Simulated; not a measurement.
# The potential step between two gates: F-SiC-H chair bilayer, AA

Two oppositely charged gates put a neutral stack in a displacement field D. The voltage between them is D/ε₀ times an electrical distance, shorter than the real one because the stack screens.

Set-up. Plane waves with PAW datasets (the program's set soft_2), PBE-D3(BJ); isolated slab, charged sheets 4 Å from the outer atoms behind model barriers, atoms held. Voltages count from the uncharged case.

| run | D/ε₀ (V/nm) | step in an electron's potential, upper less lower gate (eV) |
| --- | --- | --- |
| run 1 | −1.810 | −1.567 |
| run 2 | 0.000 | 0.000 |
| run 3 | 0.905 | 0.647 |
| run 4 | 1.810 | 1.278 |
| run 5 | 2.714 | 1.900 |
| run 6 | 3.619 | ? |

**Question.** What value belongs in the row marked “?”, and how far can the other rows tell?

A least-squares line through the 5 rows shown has slope 0.7640 and intercept −0.1014; no row lies more than 0.101 eV off it. The size of the slope, 0.764 nm, is the electrical distance; the sheets are 1.663 nm apart, and screening reaches beyond the outer atoms. At 3.619 it gives 0.7640 × 3.619 + (−0.1014) = 2.664 eV, beyond the rows fitted. Rounding and scatter of the rows alone allow about ±0.130 eV there.

The run itself gives 2.515 eV: a miss of −0.149 eV, or 5.9 % of the value. Screening changes with the field.

**Limits.** The gates are model sheets, not atoms.

Wall times in the study that this comes from, which may hold more runs than are used here (PBE-D3(BJ), SiHCF, 8 atoms, cutoff 420 eV), all on 4 threads of Arm Neoverse V1, shared host:

| run | k-mesh | runs | wall time |
| --- | --- | --- | --- |
| cell relaxation | 12×12×1 | 1 | 62 s |
| SCF, bands and DOS | 30×30×1 | 3 | 49 to 52 s each |
| SCF and bands | 30×30×1 | 3 | 51 to 55 s each |
